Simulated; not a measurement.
# How settings change the result for twisted Ti2CO2 MXene bilayer, 38.21° (70 atoms)

Aim: see how far forces, energy and gap of twisted Ti2CO2 MXene bilayer, 38.21° (70 atoms) move when the settings change, and what each change costs. A setting counts as converged where the r.m.s. difference of forces stays under 1 % of the r.m.s. force.

Calculated with an electronic-structure code; Kohn-Sham DFT, PBE+D3(BJ), PAW (set soft_2), plane waves.

## Step 1: The starting structure

The cell holds 70 atoms: 14 C, 28 Ti and 28 O. Cell: a = 8.017 Å, b = 8.017 Å, c = 25.590 Å, α = 90.0°, β = 90.0°, γ = 120.0°. It derives from Ti2CO2 (Ti2CO2 MXene). Ti2CO2 MXene (a = 3.03 Å) under Ti2CO2 MXene (a = 3.03 Å), bilayer, commensurate cell of 7 unit cells a layer, twist 38.21 deg; facing planes 2.71 Å apart; 14 Å of vacuum; layers as built, displaced by a Gaussian of 0.01 Å. Regions: layer 1, 35 atoms (7 C, 14 Ti and 14 O); layer 2, 35 atoms (7 C, 14 Ti and 14 O). Vacuum lies along c.

What the set-up can't give: The main run has no spin polarisation, so moments on Ti can't form in it, and no Hubbard term.

## Step 2: Plane-wave single point

This run is the reference for what follows, at a cutoff of 420 eV.

The input, input.yaml:

```yaml
crystal:
  lattice:
    - [8.0166, 0.0, 0.0]
    - [-4.0083, 6.94258, 0.0]
    - [0.0, 0.0, 25.59]
  atoms:
    - { symbol: C, position: [0.99938, 0.9974, 0.36049] }
    - { symbol: Ti, position: [0.19145, 0.23786, 0.41153] }
    - { symbol: Ti, position: [0.2358, 0.04488, 0.3087] }
    - { symbol: O, position: [0.23976, 0.04898, 0.4475] }
    - { symbol: O, position: [0.19, 0.23597, 0.27402] }
    - { symbol: C, position: [0.14139, 0.42534, 0.36026] }
    - { symbol: Ti, position: [0.33282, 0.66484, 0.41232] }
    - { symbol: Ti, position: [0.38043, 0.47414, 0.30975] }
    - { symbol: O, position: [0.38222, 0.47604, 0.44775] }
    - { symbol: O, position: [0.33194, 0.6646, 0.27387] }
    - { symbol: C, position: [0.28647, 0.85776, 0.35981] }
    - { symbol: Ti, position: [0.47456, 0.09604, 0.41131] }
    - { symbol: Ti, position: [0.52169, 0.90309, 0.30975] }
    - { symbol: O, position: [0.52272, 0.90314, 0.44709] }
    - { symbol: O, position: [0.47678, 0.0968, 0.27402] }
    - { symbol: C, position: [0.42727, 0.28631, 0.36025] }
    - { symbol: Ti, position: [0.61509, 0.52137, 0.41155] }
    - { symbol: Ti, position: [0.66826, 0.33286, 0.30923] }
    - { symbol: O, position: [0.66881, 0.33333, 0.44707] }
    - { symbol: O, position: [0.62265, 0.52621, 0.27372] }
    - { symbol: C, position: [0.57144, 0.71477, 0.36102] }
    - { symbol: Ti, position: [0.76013, 0.95073, 0.41154] }
    - { symbol: Ti, position: [0.80784, 0.76223, 0.30839] }
    - { symbol: O, position: [0.80749, 0.76122, 0.44684] }
    - { symbol: O, position: [0.76147, 0.95293, 0.27341] }
    - { symbol: C, position: [0.7128, 0.143, 0.36028] }
    - { symbol: Ti, position: [0.90641, 0.38325, 0.41201] }
    - { symbol: Ti, position: [0.9509, 0.19024, 0.30878] }
    - { symbol: O, position: [0.95218, 0.18938, 0.44655] }
    - { symbol: O, position: [0.90335, 0.38169, 0.27334] }
    - { symbol: C, position: [0.85712, 0.57065, 0.36015] }
    - { symbol: Ti, position: [0.0502, 0.81142, 0.41207] }
    - { symbol: Ti, position: [0.09489, 0.61804, 0.30885] }
    - { symbol: O, position: [0.09429, 0.62095, 0.44729] }
    - { symbol: O, position: [0.04765, 0.80982, 0.2737] }
    - { symbol: C, position: [0.85713, 0.2851, 0.63965] }
    - { symbol: Ti, position: [0.6194, 0.09365, 0.69138] }
    - { symbol: Ti, position: [0.66361, 0.33017, 0.58821] }
    - { symbol: O, position: [0.66465, 0.33219, 0.72607] }
    - { symbol: O, position: [0.62004, 0.09786, 0.55276] }
    - { symbol: C, position: [0.71514, 0.5725, 0.63984] }
    - { symbol: Ti, position: [0.477, 0.38203, 0.69098] }
    - { symbol: Ti, position: [0.52392, 0.61709, 0.58914] }
    - { symbol: O, position: [0.52448, 0.6193, 0.72671] }
    - { symbol: O, position: [0.47842, 0.38374, 0.5532] }
    - { symbol: C, position: [0.42937, 0.14062, 0.63975] }
    - { symbol: Ti, position: [0.19144, 0.95291, 0.69048] }
    - { symbol: Ti, position: [0.24083, 0.19085, 0.58869] }
    - { symbol: O, position: [0.23761, 0.18949, 0.72648] }
    - { symbol: O, position: [0.18894, 0.95112, 0.55327] }
    - { symbol: C, position: [0.57331, 0.86157, 0.64006] }
    - { symbol: Ti, position: [0.33321, 0.66387, 0.69032] }
    - { symbol: Ti, position: [0.38117, 0.9035, 0.58859] }
    - { symbol: O, position: [0.37923, 0.90415, 0.72655] }
    - { symbol: O, position: [0.33133, 0.66516, 0.55241] }
    - { symbol: C, position: [0.28593, 0.42905, 0.63921] }
    - { symbol: Ti, position: [0.04632, 0.23639, 0.69153] }
    - { symbol: Ti, position: [0.09696, 0.47697, 0.58898] }
    - { symbol: O, position: [0.09499, 0.47687, 0.72585] }
    - { symbol: O, position: [0.0478, 0.2388, 0.55277] }
    - { symbol: C, position: [0.00138, 0.00157, 0.63965] }
    - { symbol: Ti, position: [0.76186, 0.81009, 0.69074] }
    - { symbol: Ti, position: [0.80758, 0.04628, 0.58905] }
    - { symbol: O, position: [0.80973, 0.04813, 0.72614] }
    - { symbol: O, position: [0.76192, 0.80928, 0.5532] }
    - { symbol: C, position: [0.14412, 0.71276, 0.63912] }
    - { symbol: Ti, position: [0.9031, 0.52342, 0.69089] }
    - { symbol: Ti, position: [0.95183, 0.7627, 0.58883] }
    - { symbol: O, position: [0.95102, 0.76169, 0.72561] }
    - { symbol: O, position: [0.90682, 0.5241, 0.55272] }
kpoints:
  mp_grid: { grid: [3, 3, 1] }
hamiltonian:
  xc: pbe
  dispersion: d3bj
scf:
  occupations: { method: fermi_dirac, width: 0.025 }
output:
  forces: true
  populations: true
  dos:
    method: { smearing: { sigma: 0.08 } }
    de: 0.1
    projected:
      site_lists:
        C: [C]
        O: [O]
        Ti: [Ti]
        layer_1: [0, 1, 2, 3, 4, 5, 6, 7, 8, 9, 10, 11, 12, 13, 14, 15, 16, 17, 18, 19, 20, 21, 22, 23, 24, 25, 26, 27, 28, 29, 30, 31, 32, 33, 34]
        layer_2: [35, 36, 37, 38, 39, 40, 41, 42, 43, 44, 45, 46, 47, 48, 49, 50, 51, 52, 53, 54, 55, 56, 57, 58, 59, 60, 61, 62, 63, 64, 65, 66, 67, 68, 69]
  eigenvalues: true
  write_density: true
  write_potential: true
  volumetric_format: npy
```

Launch:

```bash
$ dft run input.yaml --threads 4 --pin off --max-ram 8192MiB --backend cpu --events-out ev --progress --plain --runs-dir out
```

Numbers of over 12 decimals in the logs are rounded to 6 here.

The program printed:

```text
Engine: dft, x86_64-unknown-linux-gnu
Pseudopotentials: kind: paw
Pseudopotential: C, paw, valence charge 4, recommended cutoff 420 eV (normal), C.paw
Pseudopotential: Ti, paw, valence charge 12, recommended cutoff 420 eV (normal), Ti.paw
Pseudopotential: O, paw, valence charge 6, recommended cutoff 420 eV (normal), O.paw
[... 5 lines on functional and potentials left out ...]
Crystal: 70 atoms, lattice volume = 1424.234 Å³
Basis set: ecut = 420 eV, 27943 PW (Γ), exchange–correlation on 108×108×360 points (8 copies of the dense FFT grid, shifted against one another)
Bands: 350, of which v1, the nominal top of the filled ones, is band 280 counted from 1 (279 counted from 0)
Symmetry: 1 space group operations
Space group: P1 (ITA 1), of the structure as read, at distance tolerance 1.1e-4 Å
k-points: 5 of 9 (time reversal used)
[... 7 lines on functional and potentials left out ...]
Initial density: superposition of atomic densities (neutral atoms: chi_scale 0, normalization atom), corrected by the library's trained network
Initial wavefunctions: pseudopotential atomic-orbital guess
Functional: x = pbe(κ = 0.804, μ = 0.219515), c = pbe(β = 0.066725)
SCF iter   1: F=—  HF=-89483.650748 eV  |F-HF|=—  |Δ(HF+E_count)|=         —  Δρ=5.07e-3  dr2=6.39e-1  ethr=1.77e-3  ⟨swp⟩=6.2  Hψ=7185  notcnv=0  defer=134
preconditioner: auto → Resta (q_TF=auto, 2.335 Å⁻¹)  ε∞=5.3  [insulator: Δε(μ)=0.418 eV  Ē_g=8.656 eV  σ=0.025 eV  W_gap=1.00  n_scr=288 (ndim 8)  ℏωp=18.0 eV  f_vac=0.467  D(μ)=0.02/eV (n_scr^D=0)  ε∞_Penn≈5.3  vacuum switching on, ρ_ref=5.4e-3 e/Å³]
SCF iter   2: F=—  HF=-89483.575156 eV  |F-HF|=—  |Δ(HF+E_count)|=   7.56e-2  Δρ=3.11e-3  dr2=2.66e-1  ethr=1.14e-4  ⟨swp⟩=2.2  Hψ=2819  notcnv=0  defer=248
SCF iter   3: F=—  HF=-89483.553487 eV  |F-HF|=—  |Δ(HF+E_count)|=   2.17e-2  Δρ=1.60e-3  dr2=9.98e-2  ethr=4.76e-5  ⟨swp⟩=3.6  Hψ=2160  notcnv=0  defer=248
SCF iter   4: F=—  HF=-89483.553109 eV  |F-HF|=—  |Δ(HF+E_count)|=   3.79e-4  Δρ=1.42e-3  dr2=5.06e-2  ethr=1.78e-5  ⟨swp⟩=3.6  Hψ=2184  notcnv=0  defer=249
SCF iter   5: F=—  HF=-89483.548640 eV  |F-HF|=—  |Δ(HF+E_count)|=   4.47e-3  Δρ=3.48e-4  dr2=3.77e-3  ethr=9.03e-6  ⟨swp⟩=2.6  Hψ=2394  notcnv=0  defer=254
SCF iter   6: F=—  HF=-89483.547752 eV  |F-HF|=—  |Δ(HF+E_count)|=   8.88e-4  Δρ=3.24e-4  dr2=2.45e-3  ethr=6.74e-7  ⟨swp⟩=2.0  Hψ=2336  notcnv=0  defer=254
SCF iter   7: F=—  HF=-89483.547146 eV  |F-HF|=—  |Δ(HF+E_count)|=   6.06e-4  Δρ=1.04e-4  dr2=1.82e-4  ethr=4.38e-7  ⟨swp⟩=2.0  Hψ=2108  notcnv=0  defer=254
SCF iter   8: F=—  HF=-89483.547099 eV  |F-HF|=—  |Δ(HF+E_count)|=   4.76e-5  Δρ=7.48e-5  dr2=1.02e-4  ethr=3.24e-8  ⟨swp⟩=3.0  Hψ=3632  notcnv=0  defer=254
SCF iter   9: F=—  HF=-89483.547093 eV  |F-HF|=—  |Δ(HF+E_count)|=   5.08e-6  Δρ=4.08e-5  dr2=3.27e-5  ethr=1.83e-8  ⟨swp⟩=2.0  Hψ=2336  notcnv=0  defer=254
SCF iter  10: F=—  HF=-89483.548386 eV  |F-HF|=—  |Δ(HF+E_count)|=   1.29e-3  Δρ=1.06e-5  dr2=1.56e-6  ethr=5.84e-9  ⟨swp⟩=2.0  Hψ=2407  notcnv=0  defer=254
SCF iter  11: F=—  HF=-89483.548387 eV  |F-HF|=—  |Δ(HF+E_count)|=   1.27e-6  Δρ=7.02e-6  dr2=1.28e-6  ethr=2.79e-10  ⟨swp⟩=3.8  Hψ=3523  notcnv=0  defer=254
SCF iter  12: F=—  HF=-89483.548387 eV  |F-HF|=—  |Δ(HF+E_count)|=   5.30e-9  Δρ=3.59e-6  dr2=2.89e-7  ethr=2.28e-10  ⟨swp⟩=2.0  Hψ=2123  notcnv=0  defer=254
SCF iter  13: F=-89483.548387 eV  HF=-89483.548387 eV  |F-HF|=3.66e-8  |Δ(HF+E_count)|=   1.20e-7  Δρ=2.03e-6  dr2=9.31e-8  ethr=1.79e-11  ⟨swp⟩=19.8  Hψ=13905  notcnv=0
SCF 1 converged in 13 iterations: F = -89483.548387 eV  dr2 = 9.31e-8
  greatest PAW one-centre occupation: 0.999 electrons in one spin orbital (limit 2), on the Ti atom at site 2 (counted from 0), in its partial waves of l = 0
WARN: The output density's exchange-correlation potential varies sharply where the density is thin. Do not read a vacuum level from v_tot or v_xc, or from such a field of the output density. On a cell that repeats whose density bears no net charge and no dipole along the vacuum's axis use v_es (v_loc + v_h of the components); [...]
SCF converged after 13 iterations
Free energy (F): -89483.548387 eV
Harris-Foulkes:  -89483.548387 eV  (|F-HF|=3.66e-8)
Internal energy: -89483.547575 eV  (E = F + TS)
E sigma→0 (E₀):  -89483.547981 eV
Entropy (-TS):   -0.000812 eV (-0.012 meV/atom)
Fermi energy:    3.672306 eV
--- Per-component energies (eV) ---
  E_band       = -9299.413508
  E_kinetic    = 13779.232002
  E_local      = -516642.490364  (includes V_loc(G=0)·N_el)
  E_nonlocal   = 1827.137093
  E_hartree    = 252225.858753
  E_xc         = -5506.399723
  E_vxc        = -6936.051423  (∫ρ·V_xc dr)
  E_paw        = -35083.227696  (= ΣΔE_a)
  E_vpaw       = -5779.121176  (= ΣTr[D̂ρ^β])
  E_aug_tail   = 0.073252  (compensation charges beyond the density's cutoff)
  E_ewald      = 199934.419281
  E_disp       = -18.150173  (pairwise vdW)
  E_smearing   = -0.000812  (= −TS)
  E_closure    = -0.000000  (closes the sum)
  Σ components = -89483.548387   (vs F -89483.548387, Δ=0.00e0)
--- Forces (eV/Å), atoms counted from 1 ---
  atom   1  C     -0.06784558     0.25542116    -0.04614400
  atom   2  Ti    -0.37597456    -0.17924594    -0.21666169
  atom   3  Ti     0.05568517     0.15331766     0.25129106
  atom   4  O     -0.00757120     0.00059529    -0.20392392
  atom   5  O     -0.07013423     0.14057958    -0.04861984
  atom   6  C      0.04815590     0.30710046     0.11025061
  atom   7  Ti     0.04437645     0.23133808    -0.18511034
  atom   8  Ti    -0.03051365     0.02697664     0.07288066
  atom   9  O     -0.20700852    -0.02591279    -0.16307984
  atom  10  O      0.07951607     0.05908445     0.05811667
  atom  11  C     -0.05214637    -0.12433635     0.31700963
  atom  12  Ti     0.42536424    -0.01840345    -0.10522911
  atom  13  Ti    -0.05342758     0.17631448     0.10682460
  atom  14  O     -0.10470464     0.04879784    -0.13498288
[...]
atom  69  O      0.08628650     0.03456483     0.08043817
  atom  70  O     -0.25862113     0.00043856     0.42600992
  max |Σ_I F_I| component: 2.81e-5 eV/Å
--- Band table (eV; the first three rows and the last of 5) ---
  k-point 0: bands = ["-54.2838", "-54.2479", "-54.2462", "-54.2345", [... 334 levels ...], "5.8995", "5.9094", "5.9196", "5.9288", "5.9398", "5.9550", "5.9797", "5.9942", "6.0010", "6.0219", "6.0371", "6.0543"]
[...]
--- Löwdin populations: 70 sites ---
  site symbol       q [e]
     0      C      4.9038
     1     Ti     10.8817
     2     Ti     10.8668
[...]
69      O      6.6132
  spilling = 0.003481 (of n_electrons = 560.000000)
```

It took 1.8 min on 4 threads of Intel Xeon Platinum 8559C (Emerald Rapids), shared host; peak memory 5.5 GiB; 7.1 min of CPU time.

The program notes that it cut back its work space to fit the memory limit and the exchange-correlation potential is rough where the density is thin.

Numbers from this run:

| Property | Result |
| --- | --- |
| free energy | -89483.5484 eV |
| free energy per atom | -1278.3364 eV/atom |
| SCF cycles | 13 |
| r.m.s. force component | 0.1921 eV/Å |
| longest force | 0.6804 eV/Å |
| Fermi energy | 3.672 eV |
| gap (highest filled to lowest empty level) | 0.2813 eV |
| potential in mid-vacuum, over the Fermi level | 5.566 eV |
| potential 4.5 Å over the upper face | 5.544 eV |
| potential 4.5 Å under the lower face | 5.586 eV |
| spilling of the projection | 0.003481 |

The r.m.s. force component of 0.19 eV/Å sets the scale for the differences below.

## Step 3: Cutoff 200 eV

The basis is cut, and this run measures the price in accuracy. It goes from 420 to 200 eV.

Changes to input.yaml since step 2:

```diff
@@ -18,3 +18,3 @@
   dos:
-    method: { smearing: { sigma: 0.08 } }
+    method: { smearing: { sigma: 0.1 } }
     de: 0.1
@@ -28,4 +28,3 @@
   eigenvalues: true
-  write_density: true
-  write_potential: true
-  volumetric_format: npy
+basis:
+  ecutwfc: "200 eV"
```

The program printed:

```text
Warning: basis.ecutwfc = 200 eV is below the records' recommended 420 eV, and the density's cutoff is lower with it unless basis.ecutrho_ratio is high enough to keep the records' density cutoff: compare with a run at a higher cutoff
[...]
Crystal: 70 atoms, lattice volume = 1424.234 Å³
Basis set: ecut = 200 eV, 9155 PW (Γ), exchange–correlation on 80×80×240 points (8 copies of the dense FFT grid, shifted against one another)
Bands: 350, of which v1, the nominal top of the filled ones, is band 280 counted from 1 (279 counted from 0)
Symmetry: 1 space group operations
[...]
k-points: 5 of 9 (time reversal used)
[...]
SCF iter   1: F=—  HF=-89177.491747 eV  |F-HF|=—  |Δ(HF+E_count)|=         —  Δρ=9.45e-2  dr2=5.87e1  ethr=1.77e-3  ⟨swp⟩=6.2  Hψ=6851  notcnv=0  defer=179
[...]
SCF iter  15: F=-89153.293833 eV  HF=-89153.293833 eV  |F-HF|=3.45e-9  |Δ(HF+E_count)|=   8.68e-8  Δρ=1.17e-6  dr2=2.33e-8  ethr=1.79e-11  ⟨swp⟩=13.4  Hψ=8424  notcnv=0
SCF 1 converged in 15 iterations: F = -89153.293833 eV  dr2 = 2.33e-8
[...]
SCF converged after 15 iterations
Free energy (F): -89153.293833 eV
[...]
Internal energy: -89153.292286 eV  (E = F + TS)
E sigma→0 (E₀):  -89153.293059 eV
Entropy (-TS):   -0.001547 eV (-0.022 meV/atom)
Fermi energy:    3.729146 eV
[...]
--- Forces (eV/Å), atoms counted from 1 ---
  atom   1  C     -0.04678581     0.27433131    -0.04017753
  atom   2  Ti    -0.47677556    -0.14834637    -1.74444687
  atom   3  Ti     0.21831545     0.29252326     1.96277029
  atom   4  O     -0.08587825     0.00263056     0.69521612
  atom   5  O     -0.16984767     0.26076970    -0.89423064
  atom   6  C      0.07081802     0.31990851     0.11449459
  atom   7  Ti    -0.06106112     0.21300740    -1.80040890
  atom   8  Ti     0.07989067     0.08367361     1.36995430
  atom   9  O     -0.40838618    -0.12765127     0.83868737
  atom  10  O      0.23467913     0.06972432    -0.76792740
  atom  11  C     -0.06616877    -0.10991194     0.36904350
  atom  12  Ti     0.79783307    -0.11208040    -1.54885048
  atom  13  Ti    -0.00314643     0.27186233     1.48561684
  atom  14  O     -0.26288713     0.24471704     0.74090654
[...]
atom  69  O      0.22092373     0.14314818     0.95733005
  atom  70  O     -0.46844910    -0.08377789    -0.25778680
  max |Σ_I F_I| component: 2.35e-5 eV/Å
--- Band table (eV; the first three rows and the last of 5) ---
[...]
--- Löwdin populations: 70 sites ---
  site symbol       q [e]
     0      C      4.8651
     1     Ti     10.9145
     2     Ti     10.8990
[...]
69      O      6.6168
  spilling = 0.002848 (of n_electrons = 560.000000)
```

Wall time 48 s (4 threads); peak memory 3.6 GiB; 3.1 min of CPU time.

The program notes that the cutoff lies under the one recommended for these potentials.

Forces differ from the reference by 653 meV/Å r.m.s., 340 % of their size, far over a tolerance of 1 %; the energy by +4718 meV/atom and the gap by -0.035 eV. The setting is coarser than the default on purpose.

## Step 4: Cutoff 350 eV

A lower cutoff means fewer plane waves; the question is what that does to the forces. It goes from 420 to 350 eV.

Changes to input.yaml since step 3:

```diff
@@ -18,3 +18,3 @@
   dos:
-    method: { smearing: { sigma: 0.1 } }
+    method: { smearing: { sigma: 0.15 } }
     de: 0.1
@@ -29,2 +29,2 @@
 basis:
-  ecutwfc: "200 eV"
+  ecutwfc: "350 eV"
```

The program printed:

```text
[...]
Crystal: 70 atoms, lattice volume = 1424.234 Å³
Basis set: ecut = 350 eV, 21175 PW (Γ), exchange–correlation on 100×100×320 points (8 copies of the dense FFT grid, shifted against one another)
Bands: 350, of which v1, the nominal top of the filled ones, is band 280 counted from 1 (279 counted from 0)
Symmetry: 1 space group operations
[...]
k-points: 5 of 9 (time reversal used)
[...]
SCF iter   1: F=—  HF=-89480.497568 eV  |F-HF|=—  |Δ(HF+E_count)|=         —  Δρ=5.75e-3  dr2=6.01e-1  ethr=1.77e-3  ⟨swp⟩=6.2  Hψ=7139  notcnv=0  defer=145
[...]
SCF iter  12: F=—  HF=-89480.428873 eV  |F-HF|=—  |Δ(HF+E_count)|=   3.79e-8  Δρ=2.76e-6  dr2=1.86e-7  ethr=3.09e-10  ⟨swp⟩=2.0  Hψ=1988  notcnv=0  defer=254
SCF iter  13: F=-89480.428873 eV  HF=-89480.428873 eV  |F-HF|=6.65e-9  |Δ(HF+E_count)|=   2.57e-8  Δρ=1.25e-6  dr2=2.06e-8  ethr=1.79e-11  ⟨swp⟩=13.4  Hψ=7667  notcnv=0
SCF 1 converged in 13 iterations: F = -89480.428873 eV  dr2 = 2.06e-8
[...]
SCF converged after 13 iterations
Free energy (F): -89480.428873 eV
[...]
Internal energy: -89480.428052 eV  (E = F + TS)
E sigma→0 (E₀):  -89480.428463 eV
Entropy (-TS):   -0.000821 eV (-0.012 meV/atom)
Fermi energy:    3.668021 eV
[...]
Σ components = -89480.428873   (vs F -89480.428873, Δ=0.00e0)
--- Forces (eV/Å), atoms counted from 1 ---
  atom   1  C     -0.06909917     0.25665929    -0.04655632
  atom   2  Ti    -0.37670264    -0.18050159    -0.21391339
  atom   3  Ti     0.05432312     0.15343963     0.24708287
  atom   4  O     -0.00730266     0.00169102    -0.19290969
[...]
atom  70  O     -0.25898063     0.00029958     0.40865691
  max |Σ_I F_I| component: 1.75e-4 eV/Å
--- Band table (eV; the first three rows and the last of 5) ---
[...]
--- Löwdin populations: 70 sites ---
  site symbol       q [e]
     0      C      4.9041
     1     Ti     10.8807
     2     Ti     10.8659
[...]
69      O      6.6159
  spilling = 0.003393 (of n_electrons = 560.000000)
```

Run time: 80 s. Hardware: 4 threads; peak memory 5.5 GiB; 5.2 min of CPU time.

Forces differ from the reference by 5.0 meV/Å r.m.s., 2.6 % of their size, over a tolerance of 1 %; the energy by +45 meV/atom.

(Part 1 of 2 ends here.)

[Logs are printed without paths, hosts, clocks, repeated set-up lines and the standing remarks that a program may print on its own settings, such as how far it seeks lower states.]

[Hosts, paths, dates, database ids (printed as entryN), source tags and the programs' standing remarks are cut or masked in the printed files.]
